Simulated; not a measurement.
```xyz
3
Lattice="3.776 0.000 0.000 -1.888 3.270 0.000 0.000 0.000 4.074" Properties=species:S:1:pos:R:3 pbc="T T T" subject="YAlB in the AlB2 type: electron–phonon coupling and resistivity" method="DFT PBE, scalar-relativistic, plane waves, PAW; PAW set soft_1" program="unnamed code" settings_of_one_run="cutoff 420 eV, 9×9×8 k-mesh, Methfessel-Paxton occupations, smearing width 0.2 eV, 12×12×12 scattering mesh, 3×3×2 q-mesh, PAW set soft 1" cost="9 runs, 10 min in all on 4 threads of Intel Xeon at 2.80GHz (Skylake/Cascade Lake), shared host (the runs of this entry)" notes="The structure was built from a prototype and need not be the compound’s stable phase. The resistivity is not converged: the component that moves most changes by 53 % between the two finest meshes at 300 K. The structure is a hand-built model. In the run quoted no mode is imaginary at the wavevectors of the 3×3×2 mesh; wavevectors off that mesh are interpolated. Only scattering by harmonic phonons counts; impurities, grain boundaries and thermal expansion are left out. The structure was built by hand as an ordered model, and its stability against other phases was not tested." run="PBE, q 3×3×2, k 9×9×8, scattering 12×12×12" coupling_constant_lambda="0.450" log_mean_phonon_energy_omega_log="23.4 meV" states_at_the_fermi_level="0.617 states/eV/spin/cell" resistivity_at_300_k="23.5, 23.5, 30.1 μΩ cm (xx, yy, zz)" drude_plasma_energy="4.52, 4.52, 4.45 eV (xx, yy, zz)" resistivity_times_mean_free_path="14.0, 14.0, 14.3 × 10⁻¹⁶ Ω m² (xx, yy, zz)" change_between_its_two_finest_scattering_meshes="λ 10 %, resistivity at 300 K 53 %" time_of_that_run="3.6 min"
Y     0.000    0.000    0.000
B     0.000    2.180    2.037
Al    1.888    1.090    2.037
```

[Logs are printed without paths, hosts, clocks, repeated set-up lines and the standing remarks that a program may print on its own settings, such as how far it seeks lower states.]

[Hosts, paths, dates, database ids (printed as entryN), source tags and the programs' standing remarks are cut or masked in the printed files.]
